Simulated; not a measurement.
# Phonon-limited resistivity of Ir-Rh-Ir stack of (111) layers

Wanted: the electron–phonon coupling λ, α²F(ω) and the phonon-limited resistivity of Ir-Rh-Ir stack of (111) layers, on meshes from cheap to dear.

Method: DFT PBEsol, scalar-relativistic, plane waves, PAW; PAW set soft_1.

**1. Set-up**

The cell holds 3 atoms: 2 Ir and 1 Rh. Its edges and angles: a = 2.687 Å, b = 2.687 Å, c = 15.388 Å, α = 90.0°, β = 90.0°, γ = 120.0°. Vacuum lies along c.

Coordinates:

```cif
data_structure
_symmetry_space_group_name_H-M 'P 1'
_symmetry_Int_Tables_number 1
_cell_length_a 2.6870
_cell_length_b 2.6870
_cell_length_c 15.3879
_cell_angle_alpha 90.000
_cell_angle_beta 90.000
_cell_angle_gamma 120.000
_cell_volume 96.22
loop_
_atom_site_label
_atom_site_type_symbol
_atom_site_fract_x
_atom_site_fract_y
_atom_site_fract_z
_atom_site_occupancy
Ir1 Ir 0.00000 0.00000 0.35742 1
Rh2 Rh 0.33333 0.66667 0.50000 1
Ir3 Ir 0.66667 0.33333 0.64258 1
```

**2. Relaxing cell and atoms**

Lattice constant and positions set the bands and the force constants, so the cell is relaxed first.

input.yaml

```yaml
crystal:
  lattice:
    - [2.68701, 0.0, 0.0]
    - [-1.3435, 2.32702, 0.0]
    - [0.0, 0.0, 15.38786]
  atoms:
    - { symbol: Ir, position: [0.0, 0.0, 0.35742457] }
    - { symbol: Rh, position: [0.33333333, 0.66666667, 0.5] }
    - { symbol: Ir, position: [0.66666667, 0.33333333, 0.64257543] }
  periodic: [true, true, false]
kpoints:
  mp_grid: { grid: [12, 12, 1] }
hamiltonian:
  xc: pbesol
  pseudopotentials: { kind: paw, paw: { folder: soft_1 }, xc_functional: pbe }
scf:
  occupations: { method: gaussian, width: 0.1 }
output:
  forces: true
  stress: true
  eigenvalues: true
relax:
  adjacent_minimum: "off"
  f_tol: 0.005
  max_steps: 80
  cell: { stress_2d_tol: 0.02 }
```

Launch:

```sh
> dft run input.yaml --threads 4 --pin off --max-ram 12288MiB --backend cpu --events-out ev --progress --plain --runs-dir out
```

Numbers of over 12 decimals in the logs are rounded to 6 here.

What it wrote:

```text
Warning: crystal.periodic: the lattice vector that does not repeat stood 0.000° off the slab's normal, 15.388 Å along it as the deck builds it. The run solves the slab on a vector along the normal, 32.576 Å long, with every atom where it was (on the deck's vector they left 11.00 Å outside them, and the widest stretch free of ions among them is 2.19 Å). A fractional position that the run reports is one of the run's ce [...]
crystal.periodic: the lattice vector that does not repeat stood 0.000° off the slab's normal, 15.388 Å along it as the deck builds it. The run solves the slab on a vector along the normal, 32.576 Å long, with every atom where it was (on the deck's vector they left 11.00 Å outside them, and the widest stretch free of ions among them is 2.19 Å). A fractional position that the run reports is one of the run's cell, which [...]
Engine: dft, aarch64-unknown-linux-gnu
Pseudopotentials: kind: paw
Pseudopotential: Ir, paw, valence charge 17, recommended cutoff 420 eV (normal), soft_1/Ir.paw
Pseudopotential: Rh, paw, valence charge 17, recommended cutoff 420 eV (normal), soft_1/Rh.paw
Functional definition: PBEsol
  exchange = pbesol_x
  correlation = pbesol_c
Crystal: 3 atoms, lattice volume = 203.687 Å³
Basis set: ecut = 420 eV, 4027 PW (Γ), exchange–correlation on 36×36×450 points (8 copies of the dense FFT grid, shifted against one another)
Bands: 31, of which v1, the nominal top of the filled ones, is band 26 counted from 1 (25 counted from 0)
Symmetry: 12 space group operations
Space group: P-3m1 (ITA 164), of the structure as read, at distance tolerance 5.9e-5 Å
k-points: 19 of 144
Non-local potential: Ir, projectors of the file, l = 0: 3, l = 1: 2, l = 2: 2, l = 3: 1
Non-local potential: Rh, projectors of the file, l = 0: 3, l = 1: 2, l = 2: 2, l = 3: 1
PAW form: soft (Blöchl's): semilocal exchange-correlation on the pseudo side does not see the compensation charge
PAW frozen core: Ir, regenerated for the run's functional, and the local potential with it (the file was generated under x = pbe(κ = 0.804, μ = 0.219515), c = pbe(β = 0.066725))
PAW frozen core: Rh, regenerated for the run's functional, and the local potential with it (the file was generated under x = pbe(κ = 0.804, μ = 0.219515), c = pbe(β = 0.066725))
PAW one-centre angular grid: Ir, 590 points (default); XC on 64 Gauss nodes
PAW one-centre angular grid: Rh, 590 points (default); XC on 64 Gauss nodes
Initial density: superposition of atomic densities (neutral atoms: chi_scale 0, normalization atom)
Initial wavefunctions: pseudopotential atomic-orbital guess
Functional: x = pbesol(κ = 0.804, μ = 0.123457), c = pbesol(β = 0.046)
SCF iter   1: F=—  HF=-29939.391358 eV  |F-HF|=—  |Δ(HF+E_count)|=         —  Δρ=6.31e-2  dr2=1.54e1  ethr=3.10e-3  ⟨swp⟩=15.2  Hψ=4831  notcnv=0
preconditioner: auto → LDOS  [metal: Δε(μ)=0.079 eV  Ē_g=6.398 eV  σ=0.100 eV  W_gap=0.42  n_scr=22 (ndim 8)  ℏωp=13.5 eV  f_vac=0.735  D(μ)=3.68/eV (n_scr^D=18)  β→1.0]
SCF iter   2: F=—  HF=-29939.808038 eV  |F-HF|=—  |Δ(HF+E_count)|=   4.17e-1  Δρ=5.89e-2  dr2=9.05e0  ethr=3.10e-3  ⟨swp⟩=5.1  Hψ=2074  notcnv=0  defer=10
SCF iter   3: F=—  HF=-29937.747479 eV  |F-HF|=—  |Δ(HF+E_count)|=    2.06e0  Δρ=1.34e-2  dr2=6.45e-1  ethr=3.10e-3  ⟨swp⟩=3.3  Hψ=1554  notcnv=0  defer=7
SCF iter   4: F=—  HF=-29937.637930 eV  |F-HF|=—  |Δ(HF+E_count)|=   1.10e-1  Δρ=6.03e-3  dr2=3.44e-2  ethr=1.26e-3  ⟨swp⟩=3.6  Hψ=1441  notcnv=0  defer=7
SCF iter   5: F=—  HF=-29937.631424 eV  |F-HF|=—  |Δ(HF+E_count)|=   6.51e-3  Δρ=1.65e-3  dr2=3.80e-3  ethr=6.75e-5  ⟨swp⟩=3.5  Hψ=1437  notcnv=0  defer=8
SCF iter   6: F=—  HF=-29937.631852 eV  |F-HF|=—  |Δ(HF+E_count)|=   4.28e-4  Δρ=5.23e-4  dr2=1.53e-3  ethr=7.46e-6  ⟨swp⟩=3.5  Hψ=1331  notcnv=0  defer=8
SCF iter   7: F=—  HF=-29937.631828 eV  |F-HF|=—  |Δ(HF+E_count)|=   2.37e-5  Δρ=3.00e-4  dr2=3.11e-4  ethr=2.99e-6  ⟨swp⟩=2.2  Hψ=888  notcnv=0  defer=8
SCF iter   8: F=—  HF=-29937.631833 eV  |F-HF|=—  |Δ(HF+E_count)|=   5.42e-6  Δρ=1.33e-4  dr2=3.82e-5  ethr=6.11e-7  ⟨swp⟩=2.7  Hψ=1025  notcnv=0  defer=8
SCF iter   9: F=—  HF=-29937.631808 eV  |F-HF|=—  |Δ(HF+E_count)|=   2.55e-5  Δρ=5.28e-5  dr2=6.02e-6  ethr=7.48e-8  ⟨swp⟩=3.2  Hψ=1277  notcnv=0  defer=8
SCF iter  10: F=—  HF=-29937.631807 eV  |F-HF|=—  |Δ(HF+E_count)|=   4.24e-7  Δρ=1.43e-5  dr2=5.16e-7  ethr=1.18e-8  ⟨swp⟩=2.9  Hψ=1043  notcnv=0  defer=8
SCF iter  11: F=-29937.631807 eV  HF=-29937.631807 eV  |F-HF|=8.14e-9  |Δ(HF+E_count)|=   8.39e-9  Δρ=2.61e-6  dr2=1.70e-8  ethr=1.96e-10  ⟨swp⟩=17.7  Hψ=4045  notcnv=0
SCF 1 converged in 11 iterations: F = -29937.631807 eV  dr2 = 1.70e-8
  greatest PAW one-centre occupation: 1.000 electrons in one spin orbital (limit 2), on the Ir atom at site 2 (counted from 0), in its partial waves of l = 0
relax step   1: F+E_penalty+E_count = -29937.63180741 eV  Δ(F+E_penalty+E_count) = +0.000e0 eV  max|allowed force component| = 5.194e-1 eV/Å  Δτ_max = 0.0000 Å  P = -10.281 N/m  Ω = 203.687 Å³  fix = [c, alpha, beta]  reactions: c +0.000 N/m  (11 SCF iters, dr2 threshold 1.00e-7 eV, accepted)
Crystal: 3 atoms, lattice volume = 191.180 Å³
Basis set: ecut = 420 eV, 3823 PW (Γ), exchange–correlation on 36×36×450 points (8 copies of the dense FFT grid, shifted against one another)
Initial density: handed on by an earlier stage of this run
Initial wavefunctions: those handed on with the density
iter 1 solved again at ethr=6.51e-5 eV; its pass at ethr=3.10e-3 eV (dr2=3.32e-2 eV) is discarded
SCF iter   1: F=—  HF=-29937.588987 eV  |F-HF|=—  |Δ(HF+E_count)|=         —  Δρ=4.57e-3  dr2=3.47e-2  ethr=6.51e-5  ⟨swp⟩=3.8  Hψ=5561  notcnv=0
preconditioner: auto → LDOS  [metal: Δε(μ)=0.028 eV  Ē_g=6.891 eV  σ=0.100 eV  W_gap=0.16  n_scr=22 (ndim 8)  ℏωp=14.0 eV  f_vac=0.746  D(μ)=4.85/eV (n_scr^D=22)  β→1.0]
SCF iter   2: F=—  HF=-29937.590710 eV  |F-HF|=—  |Δ(HF+E_count)|=   1.72e-3  Δρ=4.05e-3  dr2=3.87e-2  ethr=6.51e-5  ⟨swp⟩=4.1  Hψ=1652  notcnv=0  defer=1
SCF iter   3: F=—  HF=-29937.584058 eV  |F-HF|=—  |Δ(HF+E_count)|=   6.65e-3  Δρ=7.63e-4  dr2=5.73e-3  ethr=6.51e-5  ⟨swp⟩=2.9  Hψ=1141  notcnv=0
SCF iter   4: F=—  HF=-29937.584079 eV  |F-HF|=—  |Δ(HF+E_count)|=   2.12e-5  Δρ=4.18e-4  dr2=3.30e-4  ethr=1.12e-5  ⟨swp⟩=3.0  Hψ=1159  notcnv=0
SCF iter   5: F=—  HF=-29937.584039 eV  |F-HF|=—  |Δ(HF+E_count)|=   3.93e-5  Δρ=1.24e-4  dr2=1.15e-4  ethr=6.46e-7  ⟨swp⟩=4.3  Hψ=1575  notcnv=0
SCF iter   6: F=—  HF=-29937.584019 eV  |F-HF|=—  |Δ(HF+E_count)|=   2.07e-5  Δρ=7.47e-5  dr2=3.26e-5  ethr=2.26e-7  ⟨swp⟩=2.1  Hψ=838  notcnv=0
[...]
preconditioner: auto → LDOS  [metal: Δε(μ)=0.059 eV  Ē_g=6.404 eV  σ=0.100 eV  W_gap=0.32  n_scr=22 (ndim 8)  ℏωp=13.7 eV  f_vac=0.740  D(μ)=4.94/eV (n_scr^D=22)  β→1.0]
SCF iter   2: F=—  HF=-29937.712892 eV  |F-HF|=—  |Δ(HF+E_count)|=   8.64e-4  Δρ=2.92e-3  dr2=2.25e-2  ethr=3.94e-5  ⟨swp⟩=3.8  Hψ=1435  notcnv=0
SCF iter   3: F=—  HF=-29937.709586 eV  |F-HF|=—  |Δ(HF+E_count)|=   3.31e-3  Δρ=5.58e-4  dr2=3.37e-3  ethr=3.94e-5  ⟨swp⟩=2.8  Hψ=1061  notcnv=0
SCF iter   4: F=—  HF=-29937.709469 eV  |F-HF|=—  |Δ(HF+E_count)|=   1.16e-4  Δρ=2.71e-4  dr2=1.62e-4  ethr=6.60e-6  ⟨swp⟩=3.5  Hψ=1239  notcnv=0
SCF iter   5: F=—  HF=-29937.709466 eV  |F-HF|=—  |Δ(HF+E_count)|=   2.87e-6  Δρ=8.29e-5  dr2=3.69e-5  ethr=3.17e-7  ⟨swp⟩=3.6  Hψ=1326  notcnv=0
SCF iter   6: F=—  HF=-29937.709473 eV  |F-HF|=—  |Δ(HF+E_count)|=   6.37e-6  Δρ=2.67e-5  dr2=3.32e-6  ethr=7.23e-8  ⟨swp⟩=2.4  Hψ=866  notcnv=0
SCF iter   7: F=—  HF=-29937.709445 eV  |F-HF|=—  |Δ(HF+E_count)|=   2.75e-5  Δρ=6.93e-6  dr2=8.05e-8  ethr=6.51e-9  ⟨swp⟩=2.8  Hψ=1127  notcnv=0
SCF iter   8: F=—  HF=-29937.709445 eV  |F-HF|=—  |Δ(HF+E_count)|=   3.52e-7  Δρ=2.49e-6  dr2=8.96e-9  ethr=1.58e-10  ⟨swp⟩=3.8  Hψ=1482  notcnv=0
SCF iter   9: F=—  HF=-29937.709445 eV  |F-HF|=—  |Δ(HF+E_count)|=   1.98e-8  Δρ=4.57e-7  dr2=3.17e-10  ethr=1.76e-11  ⟨swp⟩=3.7  Hψ=1428  notcnv=0
SCF iter  10: F=—  HF=-29937.709445 eV  |F-HF|=—  |Δ(HF+E_count)|=   6.27e-9  Δρ=9.93e-8  dr2=2.35e-11  ethr=1.00e-12  ⟨swp⟩=3.9  Hψ=1451  notcnv=0
SCF iter  11: F=—  HF=-29937.709445 eV  |F-HF|=—  |Δ(HF+E_count)|=  7.28e-12  Δρ=3.61e-8  dr2=4.41e-12  ethr=1.00e-12  ⟨swp⟩=1.6  Hψ=751  notcnv=0
SCF iter  12: F=-29937.709445 eV  HF=-29937.709445 eV  |F-HF|=1.42e-10  |Δ(HF+E_count)|=  3.46e-10  Δρ=1.69e-8  dr2=5.47e-13  ethr=1.00e-12  ⟨swp⟩=14.9  Hψ=4717  notcnv=0
SCF 3 converged in 12 iterations: F = -29937.709445 eV  dr2 = 5.47e-13
relax step   3: F+E_penalty+E_count = -29937.70944550 eV  Δ(F+E_penalty+E_count) = -7.764e-2 eV  max|allowed force component| = 4.231e-2 eV/Å  Δτ_max = 0.0230 Å  P = -1.297 N/m  Ω = 198.087 Å³  energy of the carried Pulay correction = +6.192e-4 eV  fix = [c, alpha, beta]  reactions: c -0.000 N/m  (12 SCF iters, accepted)
[...]
relax step   4: F+E_penalty+E_count = -29937.71054425 eV  Δ(F+E_penalty+E_count) = -1.099e-3 eV  max|allowed force component| = 7.178e-3 eV/Å  Δτ_max = 0.0010 Å  P = +0.028 N/m  Ω = 197.291 Å³  energy of the carried Pulay correction = +7.087e-4 eV  fix = [c, alpha, beta]  reactions: c +0.000 N/m  (6 SCF iters, dr2 threshold 3.00e-7 eV, accepted)
[...]
relax step   5: F+E_penalty+E_count = -29937.71054943 eV  Δ(F+E_penalty+E_count) = -5.181e-6 eV  max|allowed force component| = 2.800e-5 eV/Å  Δτ_max = 0.0007 Å  P = -0.001 N/m  Ω = 197.288 Å³  energy of the carried Pulay correction = +7.091e-4 eV  fix = [c, alpha, beta]  reactions: c -0.000 N/m  (6 SCF iters, dr2 threshold 3.22e-9 eV, accepted)
Initial wavefunctions: pseudopotential atomic-orbital guess (no wavefunctions were taken with the density)
iter 1 solved again at ethr=1.66e-7 eV; its pass at ethr=3.10e-3 eV (dr2=8.45e-5 eV) is discarded
SCF iter   1: F=—  HF=-29937.709775 eV  |F-HF|=—  |Δ(HF+E_count)|=         —  Δρ=4.17e-5  dr2=5.89e-7  ethr=1.66e-7  ⟨swp⟩=7.8  Hψ=7964  notcnv=0
preconditioner: auto → LDOS  [metal: Δε(μ)=0.050 eV  Ē_g=6.456 eV  σ=0.100 eV  W_gap=0.27  n_scr=22 (ndim 8)  ℏωp=13.7 eV  f_vac=0.740  D(μ)=5.11/eV (n_scr^D=22)  β→1.0]
SCF iter   2: F=—  HF=-29937.709743 eV  |F-HF|=—  |Δ(HF+E_count)|=   3.14e-5  Δρ=1.25e-5  dr2=2.56e-7  ethr=1.16e-9  ⟨swp⟩=4.7  Hψ=1898  notcnv=0
SCF iter   3: F=—  HF=-29937.709743 eV  |F-HF|=—  |Δ(HF+E_count)|=   2.87e-8  Δρ=4.57e-6  dr2=5.49e-8  ethr=5.02e-10  ⟨swp⟩=3.1  Hψ=1333  notcnv=0
SCF iter   4: F=—  HF=-29937.709743 eV  |F-HF|=—  |Δ(HF+E_count)|=   6.15e-9  Δρ=1.03e-6  dr2=1.58e-9  ethr=1.08e-10  ⟨swp⟩=3.6  Hψ=1360  notcnv=0
SCF iter   5: F=—  HF=-29937.709743 eV  |F-HF|=—  |Δ(HF+E_count)|=   5.04e-9  Δρ=2.50e-7  dr2=3.07e-10  ethr=3.10e-12  ⟨swp⟩=3.9  Hψ=1551  notcnv=0
SCF iter   6: F=—  HF=-29937.709743 eV  |F-HF|=—  |Δ(HF+E_count)|=   2.75e-9  Δρ=1.04e-7  dr2=3.63e-11  ethr=1.00e-12  ⟨swp⟩=2.0  Hψ=758  notcnv=0
SCF iter   7: F=—  HF=-29937.709743 eV  |F-HF|=—  |Δ(HF+E_count)|=  9.31e-10  Δρ=3.17e-8  dr2=4.27e-12  ethr=1.00e-12  ⟨swp⟩=1.4  Hψ=670  notcnv=0
SCF iter   8: F=-29937.709743 eV  HF=-29937.709743 eV  |F-HF|=1.96e-10  |Δ(HF+E_count)|=  1.46e-11  Δρ=1.74e-8  dr2=8.30e-13  ethr=1.00e-12  ⟨swp⟩=16.2  Hψ=4818  notcnv=0
SCF 6 converged in 8 iterations: F = -29937.709743 eV  dr2 = 8.30e-13
relax step   6: F+E_penalty+E_count = -29937.70974313 eV  Δ(F+E_penalty+E_count) = +8.063e-4 eV  max|allowed force component| = 2.200e-4 eV/Å  Δτ_max = 0.0000 Å  P = +0.010 N/m  Ω = 197.288 Å³  fix = [c, alpha, beta]  reactions: c +0.000 N/m  stress off target by 1.05e-2 N/m on what of the cell is left free  SCF on the basis re-selected at this cell (its energy is not comparable with the rows above)  (8 SCF iters)
basis re-selected at this cell: Δ(F+E_penalty+E_count) = +8.063e-4 eV, ΔP = +0.012 N/m vs the last step (what re-selecting the basis moved, of the pressure what is left beyond the Pulay correction that the steps carried, after the strain that the cell walked since its last selection, with what the two solves' SCF thresholds leave and, on support functions, any second-order correction that the steps lacked; it is no m [...]
SCF converged after 8 iterations
Free energy (F): -29937.709743 eV
Harris-Foulkes:  -29937.709743 eV  (|F-HF|=1.96e-10)
Internal energy: -29937.684182 eV  (E = F + TS)
E sigma→0 (E₀):  -29937.696963 eV
Entropy (-TS):   -0.025561 eV (-8.520 meV/atom)
Fermi energy:    -5.485294 eV
--- Per-component energies (eV) ---
  E_band       = -1780.040638
  E_kinetic    = 1616.868516
  E_local      = -238641.120308  (includes V_loc(G=0)·N_el)
  E_nonlocal   = 687.438907
  E_hartree    = 118088.127333
  E_xc         = -657.240022
  E_vxc        = -763.448931  (∫ρ·V_xc dr)
  E_paw        = -21800.501054  (= ΣΔE_a)
  E_vpaw       = -856.034062  (= ΣTr[D̂ρ^β])
  E_aug_tail   = 0.000676  (compensation charges beyond the density's cutoff)
  E_ewald      = 110767.934874
  E_core_change = 0.806897  (= ΣΔE_core)
  E_smearing   = -0.025561  (= −TS)
  E_closure    = -0.000000  (closes the sum)
  Σ components = -29937.709743   (vs F -29937.709743, Δ=0.00e0)
--- Forces (eV/Å), atoms counted from 1 ---
  atom   1  Ir     0.00000000    -0.00000000    -0.00021999
  atom   2  Rh     0.00000000     0.00000000     0.00000000
  atom   3  Ir    -0.00000000     0.00000000     0.00021999
  max |Σ_I F_I| component: 2.31e-18 eV/Å
--- 2D stress c σ (N/m, compression-positive) ---
        0.010487      -0.000000       0.000000
       -0.000000       0.010487      -0.000000
        0.000000      -0.000000       0.000000
  P = ½ c Tr σ = 0.0105 N/m
--- Band table (eV; the first three rows and the last of 19) ---
  k-point 0: bands = [... 22 lower, -8.6243, -6.6743, -6.6743, -6.6263, -5.5665, -5.5665, -5.1885, -4.8014, ... 1 higher]
  k-point 1: bands = [... 22 lower, -8.3759, -7.2318, -6.7595, -6.6785, -6.3221, -5.5802, -4.9222, -4.8096, ... 1 higher]
  k-point 2: bands = [... 22 lower, -7.8821, -7.6572, -7.3443, -6.8166, -6.4634, -5.6585, -4.8204, -3.9690, ... 1 higher]
  k-point 18: bands = [... 22 lower, -6.9906, -6.9906, -5.4155, -5.4155, -5.3043, 0.8854, 0.8854, 2.3543, ... 1 higher]
--- Relaxed structure (5 steps of the walk, 4 accepted, 1 SCFs on fresh bases) ---
  F+E_penalty+E_count = -29937.70974313 eV   max|allowed force component| = 2.200e-4 eV/Å   (the final SCF, on the basis selected at the relaxed cell)
  cell:  # Å, volume = 197.2877 Å³
    - [2.644464, -2.841041696473059e-6, 0]
    - [-1.322229, 2.290174, 0]
    - [0, 0, 32.575723]
  atoms:
    - { symbol: Ir, position: [0, 0, 0.169554] }
    - { symbol: Rh, position: [0.333333, 0.666667, 0.236186] }
    - { symbol: Ir, position: [0.666667, 0.333333, 0.302818] }
```

It took 16 s on 4 threads of Arm Neoverse V2, shared host; peak memory 0.56 GiB; 62 s of CPU time.

Step by step:

| step | energy less that of the first step (eV) | largest force component (eV/Å) | volume (Å³) |
| --- | --- | --- | --- |
| 1 | 0.0000 | 0.5194 | 203.69 |
| 2 | 0.0478 | 0.9719 | 191.18 |
| 3 | -0.0776 | 0.0423 | 198.09 |
| 4 | -0.0787 | 0.0072 | 197.29 |
| 5 | -0.0787 | 0.0000 | 197.29 |
| 6* | -0.0779 | 0.0002 | 197.29 |

Relaxation steps marked * repeat the geometry before them on a plane-wave basis chosen anew for their cell, so energy and pressure can jump there. Relaxation step 2 was tried and not accepted.

Forces are held to the 12 operations that the run works with; a distortion that breaks them can't arise in this run.

| cell as run | before | after | change |
| --- | --- | --- | --- |
| a (Å) | 2.687 | 2.644 | -1.6 % |
| b (Å) | 2.687 | 2.644 | -1.6 % |

The atoms that moved most (Å, along periodic axes as changes of fractional coordinates times the final cell, across vacuum about the mean position):

| atom | dx | dy | dz | length |
| --- | --- | --- | --- | --- |
| Ir3 | 0.000 | 0.000 | -0.023 | 0.023 |
| Ir1 | 0.000 | 0.000 | 0.023 | 0.023 |

Final coordinates:

```cif
data_structure
_symmetry_space_group_name_H-M 'P 1'
_symmetry_Int_Tables_number 1
_cell_length_a 2.6445
_cell_length_b 2.6445
_cell_length_c 32.5757
_cell_angle_alpha 90.000
_cell_angle_beta 90.000
_cell_angle_gamma 120.000
_cell_volume 197.29
loop_
_atom_site_label
_atom_site_type_symbol
_atom_site_fract_x
_atom_site_fract_y
_atom_site_fract_z
_atom_site_occupancy
Ir1 Ir 0.00000 0.00000 0.16955 1
Rh2 Rh 0.33333 0.66667 0.23619 1
Ir3 Ir 0.66667 0.33333 0.30282 1
```

Numbers from this step:

```yaml
metallic_on_mesh: yes
gap_on_the_k_mesh: 0 eV
```

The relaxation ends with a largest force component of 2.2e-4 eV/Å.

**3. Relaxing tightly for phonons**

Residual forces and stress shift phonon frequencies, so the cell is relaxed again, with tight thresholds and the mesh and smearing of this input.

input.yaml, the sections that differ from step 2:

```yaml
crystal:
  lattice:
    - [2.6444637259, -2.841e-06, 0.0]
    - [-1.3222294025, 2.2901741865, 0.0]
    - [0.0, 0.0, 32.5757230251]
  atoms:
    - { symbol: Ir, position: [0.0, 0.0, 0.1695538668] }
    - { symbol: Rh, position: [0.3333333333, 0.6666666667, 0.2361860086] }
    - { symbol: Ir, position: [0.6666666667, 0.3333333333, 0.3028181505] }
  periodic: [true, true, false]
scf:
  occupations: { method: methfessel_paxton, width: 0.2 }
relax:
  adjacent_minimum: "off"
  f_tol: 0.001
  max_steps: 60
  cell: { stress_2d_tol: 0.002 }
# kpoints, hamiltonian, output: as in step 2
```

What it wrote:

```text
[the first part of the log is left out]
  E_paw        = -21800.507360  (= ΣΔE_a)
  E_vpaw       = -856.045645  (= ΣTr[D̂ρ^β])
  E_aug_tail   = 0.000676  (compensation charges beyond the density's cutoff)
  E_ewald      = 110758.757111
  E_core_change = 0.806897  (= ΣΔE_core)
  E_smearing   = -0.000307  (= −TS)
  E_closure    = -0.000000  (closes the sum)
  Σ components = -29937.698412   (vs F -29937.698412, Δ=0.00e0)
[...]
--- 2D stress c σ (N/m, compression-positive) ---
       -0.000098       0.000000       0.000000
       -0.000000      -0.000098      -0.000000
        0.000000      -0.000000      -0.000000
  P = ½ c Tr σ = -0.0001 N/m
--- Band table (eV; the first three rows and the last of 19) ---
[...]
--- Relaxed structure (5 steps of the walk, 5 accepted, 1 SCFs on fresh bases) ---
[...]
cell:  # Å, volume = 197.3491 Å³
    - [2.644876, -2.8414839392410686e-6, 0]
    - [-1.322435, 2.290531, 0]
    - [0, 0, 32.5757230251]
  atoms:
    - { symbol: Ir, position: [0, 0, 0.169602] }
    - { symbol: Rh, position: [0.333333, 0.666667, 0.236186] }
    - { symbol: Ir, position: [0.666667, 0.333333, 0.302770] }
```

It took 14 s on 4 threads; peak memory 0.56 GiB.

Little changed from the start: no atom moved by 0.005 Å and no cell edge by 0.1 %.

(Part 1 of 3 ends here.)

[Logs are printed without paths, hosts, clocks, repeated set-up lines and the standing remarks that a program may print on its own settings, such as how far it seeks lower states.]

[Hosts, paths, dates, database ids (printed as entryN), source tags and the programs' standing remarks are cut or masked in the printed files.]
